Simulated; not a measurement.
Entries from a set of simulations; values are calculated unless marked as measured.

```
MoS2 monolayer (2H): from the cell to its phonons
1.0
     3.14050    0.00000    0.00000
    -1.57025    2.71975    0.00000
     0.00000    0.00000   30.00000
Mo S
1 2
Direct
  0.33333 0.66667 0.33333
  0.66667 0.33333 0.38528
  0.66667 0.33333 0.28139
# method: DFT PBEsol, scalar-relativistic, plane waves, PAW
# program: unnamed code
# settings of one run: cutoff 420 eV, 12×12×1 k-mesh, 6×6×1 q-mesh, fixed occupations
# cost: 2 runs, 7.1 min in all on 8 threads of Arm Neoverse V1, shared host (the runs of this entry)
# notes: Values taken over the cell’s volume include its vacuum. The program’s warnings: phonon interpolation lacks quadrupole term. In a sheet or slab the interpolated bending branch near Γ is rough, since the rotational sum rule isn’t imposed. The program warns that the interpolation holds no quadrupole term, so branches close to Γ can be off in this crystal. The starting cell was built on a prototype and not taken from a measurement. These are harmonic frequencies at zero temperature: anharmonic shifts, linewidths and thermal expansion are left out.
# space group (within 0.01 Å): P-6m2
# area per atom: 2.85 Å²
# gap on the k-mesh: 1.81 eV
# highest optical mode at the zone centre (no LO-TO term): 472 cm⁻¹
# lowest optical zone-centre mode: 286 cm⁻¹
# largest Born charge (third of the trace): -0.781 e
# lowest mode on the q mesh (acoustic modes at Γ apart): 45.8 cm⁻¹
# highest frequency on the path or at a solved wavevector: 472 cm⁻¹
# zero-point energy per atom: 54.7 meV
# heat capacity at 300 K: 20.9 J/(mol atoms K)
# vibrational entropy at 300 K: 21.3 J/(mol atoms K)
# imaginary modes on the 6×6×1 q mesh: none
```

[Logs are printed without paths, hosts, clocks, repeated set-up lines and the standing remarks that a program may print on its own settings, such as how far it seeks lower states.]

[Hosts, paths, dates, database ids (printed as entryN), source tags and the programs' standing remarks are cut or masked in the printed files.]
